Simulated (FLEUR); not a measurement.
## CoO: orders along a scan of the volume

How does the volume change the magnetic state of CoO?

Main program and level: FLEUR MaX-R8.1; LDA (VWN) with U = 3.5 eV on Co d; all-electron FLAPW, Dirac cores, scalar-relativistic bands.

## (1) Starting point

Symmetry: Fm-3m, No. 225, cubic system. The conventional cell has a = 4.263 Å, b = 4.263 Å, c = 4.263 Å, α = 90.00°, β = 90.00°, γ = 90.00°. Nearest to Co lie 6 O at 2.13 Å. Nearest to O lie 6 Co at 2.13 Å. Farther neighbours and most contacts between anions are not listed.

Coordinates:

```xyz
2
Lattice="0.0000 2.1315 2.1315 2.1315 0.0000 2.1315 2.1315 2.1315 0.0000" Properties=species:S:1:pos:R:3 pbc="T T T"
Co    0.0000    0.0000    0.0000
O     2.1315    2.1315    2.1315
```

## (2) Factor 1, start ferro +

The scan starts at the cell as given. The U counters the self-interaction that shrinks the moments of a localised shell.

All lengths change alike; the factor is that of the volume. Atoms keep their fractional places. Spheres, Kmax and the mesh are the same at all points, the spheres being those of the tightest cell. inpgen writes inp.xml from crystal.txt; cutoffs, mixing, functional, smearing and local orbitals are then set in the file. The k list default-1 (kpts.xml, not shown) is a Γ-centred 8×8×8 mesh; where the ranks do not divide the number of points, some are split in two of half the weight.

inp.xml

```
<?xml version="1.0" encoding="UTF-8" standalone="no"?>
<fleurInput fleurInputVersion="0.39">
   <comment>
      CoO
   </comment>
   <calculationSetup>
      <cutoffs Kmax="4.4" Gmax="13.2" GmaxXC="13.2" numbands="0"/>
      <scfLoop itmax="110" minDistance="0.0001" maxIterBroyd="15" imix="Anderson" alpha="0.05" precondParam="0.0" spinf="2.0" sdNocoIR="T"/>
      <coreElectrons ctail="T" frcor="F" kcrel="0" coretail_lmax="0"/>
      <xcFunctional name="vwn" relativisticCorrections="F"/>
      <magnetism jspins="2"/>
      <soc l_soc="F" theta="0.0" phi="0.0" spav="F"/>
      <expertModes spex="0" secvar="F"/>
      <geometryOptimization l_f="F" forcealpha="1.0" forcemix="BFGS" epsdisp="0.00001" epsforce="0.00001"/>
      <ldaU l_linMix="F" mixParam="0.05" spinf="1.0"/>
   </calculationSetup>
   <cell>
      <bzIntegration valenceElectrons="23.0" mode="hist" fermiSmearingEnergy="0.00183747">
         <kPointListSelection listName="default-1"/>
         <xi:include xmlns:xi="http://www.w3.org/2001/XInclude" href="kpts.xml"> </xi:include>
      </bzIntegration>
      <xi:include xmlns:xi="http://www.w3.org/2001/XInclude" href="sym.xml"> </xi:include>
      <bulkLattice scale="1.0">
         <bravaisMatrix>
            <row-1>    0.0000000000000000     4.0279512345848998     4.0279512345848998</row-1>
            <row-2>    4.0279512345848998     0.0000000000000000     4.0279512345848998</row-2>
            <row-3>    4.0279512345848998     4.0279512345848998     0.0000000000000000</row-3>
         </bravaisMatrix>
      </bulkLattice>
   </cell>
   <atomSpecies>
      <species name="Cobalt (Co3.000" element="Co" atomicNumber="27">
         <mtSphere radius="2.4" gridPoints="793" logIncrement="0.015"/>
         <atomicCutoffs lmax="10" lnonsphr="8"/>
         <electronConfig flipSpins="F">
            <coreConfig>(1s1/2) (2s1/2) (2p1/2) (2p3/2)</coreConfig>
            <valenceConfig>(3s1/2) (3p1/2) (3p3/2) (4s1/2) (3d3/2) (3d5/2)</valenceConfig>
            <stateOccupation state="(3d3/2)" spinUp="2.0" spinDown="0.8"/>
            <stateOccupation state="(3d5/2)" spinUp="3.0" spinDown="1.2"/>
         </electronConfig>
         <energyParameters s="4" p="4" d="3" f="4"/>
         <ldaU l="2" U="3.5" J="0.0" l_amf="F"/>
         <lo type="SCLO" l="0" n="3" eDeriv="0"/>
         <lo type="SCLO" l="1" n="3" eDeriv="0"/>
      </species>
      <species name="Oxygen (O)" element="O" atomicNumber="8">
         <mtSphere radius="1.36" gridPoints="451" logIncrement="0.023"/>
         <atomicCutoffs lmax="6" lnonsphr="4"/>
         <electronConfig flipSpins="F">
            <coreConfig>(1s1/2)</coreConfig>
            <valenceConfig>(2s1/2) (2p1/2) (2p3/2)</valenceConfig>
            <stateOccupation state="(2p1/2)" spinUp="0.666667" spinDown="0.666667"/>
            <stateOccupation state="(2p3/2)" spinUp="1.333333" spinDown="1.333333"/>
         </electronConfig>
         <energyParameters s="2" p="2" d="3" f="4"/>
      </species>
   </atomSpecies>
   <atomGroups>
      <atomGroup species="Cobalt (Co3.000">
         <relPos label="                   1">.0000000000 .0000000000 .0000000000</relPos>
         <force calculate="T" relaxXYZ="TTT"/>
      </atomGroup>
      <atomGroup species="Oxygen (O)">
         <relPos label="                   2">1.000/2.000 1.000/2.000 1.000/2.000</relPos>
         <force calculate="T" relaxXYZ="TTT"/>
      </atomGroup>
   </atomGroups>
   <output dos="F" band="F" slice="F">
      <bandDOS minEnergy="-.5*Htr" maxEnergy="0.5*Htr" sigma="0.015" storeEVData="T"/>
      <plotting iplot="0" polar="F">
         <plot TwoD="T" vec1="  1.0  0.0  0.0" vec2="  0.0  1.0  0.0" vec3="  0.0  0.0  1.0" zero="  0.0  0.0  0.0" file="plot"/>
      </plotting>
      <moessbauerParams electricFieldGradient="F" isomerShift="F" coreHyperfine="F" valenceHyperfine="F"/>
   </output>
</fleurInput>
```

crystal.txt

```
CoO
&input film=F cartesian=F /
0.00000000000  2.13150000000  2.13150000000
2.13150000000  0.00000000000  2.13150000000
2.13150000000  2.13150000000  0.00000000000
1.8897261246
1.0 1.0 1.0

2
27 0.00000000000  0.00000000000  0.00000000000 : 3.000
8 0.50000000000  0.50000000000  0.50000000000

&kpt div1=8 div2=8 div3=8 gamma=T /
```

Command:

```
$ OMP_NUM_THREADS=1 inpgen -f crystal.txt > inpgen.log  # inp.xml is then edited as shown
$ OMP_NUM_THREADS=1 mpirun -n 8 fleur_MPI > fleur.log
```

Log:

```text
Welcome to FLEUR        (www.flapw.de)
      MaX-Release 8.1          (www.max-centre.eu)

 ========== k-point set info ==========
 Selected k-point list: default-1
 k-point list type: mesh
 0 x 0 x 0
 Number of k points: 32

 ------------Calculation Setup---------------------------
 Number of MPI-tasks      :            8
 Number of PE/node        :            8
 Number of OMP-threads    :            1
 k-points in parallel     :            8
 pe's per k-point         :            1
 No of k-point loops      :            4
 Eigenvalue solver        :       lapack
 Number of basis functions:          212
 Approximate size of matrices (H+S) per k-point:         0.001 GB
 --------------------------------------------------------
 no density matrix found ... skipping LDA+U
 Reset of history
 Iteration:     1   Distance:      22.27039767 me/bohr^3
 Iteration:     2   Distance:      24.53433503 me/bohr^3
 Iteration:     3   Distance:      22.16603069 me/bohr^3
 Iteration:     4   Distance:      17.28420999 me/bohr^3
 Iteration:     5   Distance:      25.03386905 me/bohr^3
 Iteration:     6   Distance:       6.35823801 me/bohr^3
 Iteration:     7   Distance:       5.79719160 me/bohr^3
 Iteration:     8   Distance:       1.35094027 me/bohr^3
 Iteration:     9   Distance:       1.10955414 me/bohr^3
 Iteration:    10   Distance:       0.26018691 me/bohr^3
 Iteration:    11   Distance:       0.18454072 me/bohr^3
 Iteration:    12   Distance:       0.03959659 me/bohr^3
 Iteration:    13   Distance:       0.02689323 me/bohr^3
 Iteration:    14   Distance:       0.00258877 me/bohr^3
 Iteration:    15   Distance:       0.00237097 me/bohr^3
 Iteration:    16   Distance:       0.00047898 me/bohr^3
 Iteration:    17   Distance:       0.00045257 me/bohr^3
 Iteration:    18   Distance:       0.00033637 me/bohr^3
 Iteration:    19   Distance:       0.00011002 me/bohr^3
 Iteration:    20   Distance:       0.00003262 me/bohr^3

 ********************************************************************
 Run finished successfully
 Stop message:
   all done
 ********************************************************************

--- out.xml (last complete iteration) ---
<iteration numberForCurrentRun="   20" overallNumber="   20">
         [... left out ...]
         <bandgap value="0.0015635785" units="eV"/>
         <sumValenceSingleParticleEnergies value="-16.0780482376" units="Htr"/>
         <FermiEnergy value="0.2921437410" units="Htr"/>
         <valenceDensity>
            <mtCharges spin="1">
               <mtCharge atomType="1" total="9.3389755" s="1.1673484" p="3.1966407" d="4.9202771" f="0.0397067"/>
               <mtCharge atomType="2" total="2.2710122" s="0.6803140" p="1.5870460" d="0.0032206" f="0.0003699"/>
            </mtCharges>
            <mtCharges spin="2">
               <mtCharge atomType="1" total="6.6309618" s="1.1470448" p="3.1793846" d="2.2548436" f="0.0369856"/>
               <mtCharge atomType="2" total="2.0223032" s="0.6550437" p="1.3647875" d="0.0022151" f="0.0002296"/>
            </mtCharges>
            <spinDependentCharge spin="1" total="12.9997410" interstitial="1.3897533" mtSpheres="11.6099877"/>
            <spinDependentCharge spin="2" total="10.0002590" interstitial="1.3469941" mtSpheres="8.6532650"/>
            <totalCharge value="23.0000000001"/>
         </valenceDensity>
         [... left out ...]
         <magneticMomentsInMTSpheres units="muBohr">
            <globalMagMoment atomType="1" vec="0.00000   0.00000   2.70801"/>
            <localMagMoment atomType="1" vec="0.00000   0.00000   2.70801"/>
            <globalMagMoment atomType="2" vec="0.00000   0.00000   0.24871"/>
            <localMagMoment atomType="2" vec="0.00000   0.00000   0.24871"/>
         </magneticMomentsInMTSpheres>
         [... left out ...]
         <totalEnergy value="    -1465.8477086790" units="Htr">
            <sumOfEigenvalues value="     -838.9535558738">
               <coreElectrons value="-822.8755076362"/>
               <valenceElectrons value="-16.0780482376"/>
            </sumOfEigenvalues>
            <densityCoulombPotentialIntegral value="-2237.4137458438"/>
            <densityEffectivePotentialIntegral value="-2323.9356433084"/>
            <chargeDenXCDenIntegral value="-65.3936794659"/>
            <FockExchangeEnergyValence value="0.0000000000"/>
            <FockExchangeEnergyCore value="0.0000000000"/>
         [... left out ...]
            <dftUCorrection value="-0.3956213734"/>
            <tkbTimesEntropy value="0.0012650742"/>
            <freeEnergy value="-1465.8489737531"/>
            <extrapolationTo0K value="-1465.8483412160"/>
         </totalEnergy>
         [... left out ...]
         <ldaUDensityMatrixConvergence>
            <distance spin="1" distance="0.000000"/>
            <distance spin="2" distance="0.000000"/>
         </ldaUDensityMatrixConvergence>
         <densityConvergence units="me/bohr^3">
            <chargeDensity spin="1" distance="0.0000205890"/>
            <chargeDensity spin="2" distance="0.0000219980"/>
            <overallChargeDensity distance="0.0000326196"/>
            <spinDensity distance="0.0000274153"/>
         </densityConvergence>
      </iteration>
```

Run time: 11 s. Hardware: 8 MPI ranks of Arm Neoverse N1, shared host; peak memory 0.39 GiB.

Read from the output:

```
free energy                                                       : -39887.7826 eV
program's band gap on this mesh (in a metal only a level spacing) : 0.001564 eV
magnetization                                                     : 2.999 μB
final state                                                       : ferromagnetic
largest moment                                                    : 2.708 μB
```

After 20 cycles the largest moment stands at 2.71 μB.

## (3) Factor 1, start antiferro q=(0,0,1/2) +-

The k list default-1 (kpts.xml, not shown) is a Γ-centred 8×8×4 mesh.

Edit inp.xml of step 2 so:

```diff
@@ -17,3 +17,3 @@
    <cell>
-      <bzIntegration valenceElectrons="23.0" mode="hist" fermiSmearingEnergy="0.00183747">
+      <bzIntegration valenceElectrons="46.0" mode="hist" fermiSmearingEnergy="0.00183747">
          <kPointListSelection listName="default-1"/>
@@ -26,3 +26,3 @@
             <row-2>    4.0279512345848998     0.0000000000000000     4.0279512345848998</row-2>
-            <row-3>    4.0279512345848998     4.0279512345848998     0.0000000000000000</row-3>
+            <row-3>    8.0559024691697996     8.0559024691697996     0.0000000000000000</row-3>
          </bravaisMatrix>
@@ -39,2 +39,16 @@
             <stateOccupation state="(3d5/2)" spinUp="3.0" spinDown="1.2"/>
+         </electronConfig>
+         <energyParameters s="4" p="4" d="3" f="4"/>
+         <ldaU l="2" U="3.5" J="0.0" l_amf="F"/>
+         <lo type="SCLO" l="0" n="3" eDeriv="0"/>
+         <lo type="SCLO" l="1" n="3" eDeriv="0"/>
+      </species>
+      <species name="Cobalt (Co-3.000" element="Co" atomicNumber="27">
+         <mtSphere radius="2.4" gridPoints="793" logIncrement="0.015"/>
+         <atomicCutoffs lmax="10" lnonsphr="8"/>
+         <electronConfig flipSpins="F">
+            <coreConfig>(1s1/2) (2s1/2) (2p1/2) (2p3/2)</coreConfig>
+            <valenceConfig>(3s1/2) (3p1/2) (3p3/2) (4s1/2) (3d3/2) (3d5/2)</valenceConfig>
+            <stateOccupation state="(3d3/2)" spinUp="0.8" spinDown="2.0"/>
+            <stateOccupation state="(3d5/2)" spinUp="1.2" spinDown="3.0"/>
          </electronConfig>
@@ -62,4 +76,9 @@
       </atomGroup>
+      <atomGroup species="Cobalt (Co-3.000">
+         <relPos label="                   2">.0000000000 .0000000000 1.000/2.000</relPos>
+         <force calculate="T" relaxXYZ="TTT"/>
+      </atomGroup>
       <atomGroup species="Oxygen (O)">
-         <relPos label="                   2">1.000/2.000 1.000/2.000 1.000/2.000</relPos>
+         <relPos label="                   3">1.000/2.000 1.000/2.000 1.000/4.000</relPos>
+         <relPos label="                   4">1.000/2.000 1.000/2.000 -1.000/4.000</relPos>
          <force calculate="T" relaxXYZ="TTT"/>
```

crystal.txt

```
CoO
&input film=F cartesian=F /
0.00000000000  2.13150000000  2.13150000000
2.13150000000  0.00000000000  2.13150000000
4.26300000000  4.26300000000  0.00000000000
1.8897261246
1.0 1.0 1.0

4
27 0.00000000000  0.00000000000  0.00000000000 : 3.000
27 0.00000000000  0.00000000000  0.50000000000 : -3.000
8 0.50000000000  0.50000000000  0.25000000000
8 0.50000000000  0.50000000000  0.75000000000

&kpt div1=8 div2=8 div3=4 gamma=T /
```

Log:

```text
[banner, memory and clock lines left out]
Welcome to FLEUR        (www.flapw.de)
      MaX-Release 8.1          (www.max-centre.eu)

 ========== k-point set info ==========
 Selected k-point list: default-1
 k-point list type: mesh
 0 x 0 x 0
 Number of k points: 80

 [... set-up left out ...]
 no density matrix found ... skipping LDA+U
 Reset of history
 Iteration:     1   Distance:      24.90585354 me/bohr^3
 Iteration:     2   Distance:      24.36680956 me/bohr^3
 Iteration:     3   Distance:      22.03918278 me/bohr^3
 Iteration:     4   Distance:      14.63846118 me/bohr^3
 Iteration:     5   Distance:      13.70563107 me/bohr^3
 Iteration:     6   Distance:       8.42499450 me/bohr^3
 Iteration:     7   Distance:       9.31298688 me/bohr^3
 Iteration:     8   Distance:       7.85333206 me/bohr^3
[... lines left out ...]
[... 12 iterations left out ...]
[... lines left out ...]
 Iteration:    27   Distance:       0.00169165 me/bohr^3
 Iteration:    28   Distance:       0.00068238 me/bohr^3
 Iteration:    29   Distance:       0.00058610 me/bohr^3
 Iteration:    30   Distance:       0.00014937 me/bohr^3
 Iteration:    31   Distance:       0.00016093 me/bohr^3
 Iteration:    32   Distance:       0.00004493 me/bohr^3

 ********************************************************************
 Run finished successfully
 Stop message:
   all done
 ********************************************************************

--- out.xml (last complete iteration) ---
<iteration numberForCurrentRun="   32" overallNumber="   32">
         [... left out ...]
         <bandgap value="0.0000000045" units="eV"/>
         <sumValenceSingleParticleEnergies value="-32.0932884760" units="Htr"/>
         <FermiEnergy value="0.2910325461" units="Htr"/>
         [... left out ...]
         <magneticMomentsInMTSpheres units="muBohr">
            <globalMagMoment atomType="1" vec="0.00000   0.00000   2.60660"/>
            <globalMagMoment atomType="2" vec="0.00000   0.00000  -2.60660"/>
            <globalMagMoment atomType="3" vec="0.00000   0.00000   0.00000"/>
         </magneticMomentsInMTSpheres>
         [... left out ...]
         <totalEnergy value="    -2931.6992440547" units="Htr">
            <sumOfEigenvalues value="    -1677.8029925290">
               <coreElectrons value="-1645.7097040530"/>
               <valenceElectrons value="-32.0932884760"/>
            </sumOfEigenvalues>
         [... left out ...]
            <freeEnergy value="-2931.7016566163"/>
            <extrapolationTo0K value="-2931.7004503355"/>
         </totalEnergy>
         [... left out ...]
         <ldaUDensityMatrixConvergence>
            <distance spin="1" distance="0.000004"/>
            <distance spin="2" distance="0.000004"/>
         </ldaUDensityMatrixConvergence>
         <densityConvergence units="me/bohr^3">
            <chargeDensity spin="1" distance="0.0000281256"/>
            <chargeDensity spin="2" distance="0.0000269243"/>
            <overallChargeDensity distance="0.0000449289"/>
            <spinDensity distance="0.0000318327"/>
         </densityConvergence>
      </iteration>
```

It took 1.7 min on 8 MPI ranks; peak memory 0.65 GiB.

Spin moment in the muffin-tin sphere by atom:

| atom | spin moment in the muffin-tin sphere (μB) |
| --- | --- |
| Co1 | 2.61 |
| Co2 | -2.61 |
| O3 | 0.00 |
| O4 | 0.00 |

Read from the output:

| Quantity | Value |
| --- | --- |
| free energy | -79775.6661 eV |
| program's band gap on this mesh (in a metal only a level spacing) | 4.50e-9 eV |
| magnetization | 0 μB |
| final state | antiferromagnetic |

After 32 cycles the largest moment stands at 2.61 μB.

(Part 1 of 2 ends here.)

[Logs and program files are shortened in this print: banners, set-up blocks, solver, clock and traceback lines can be left out without a mark of their own.]

[Logs are printed without paths, hosts, clocks, repeated set-up lines and the standing remarks that a program may print on its own settings, such as how far it seeks lower states.]

[Hosts, paths, dates, database ids (printed as entryN), source tags and the programs' standing remarks are cut or masked in the printed files.]

[Where a cell is said to come from a database of computed structures, the database is the Materials Project.]
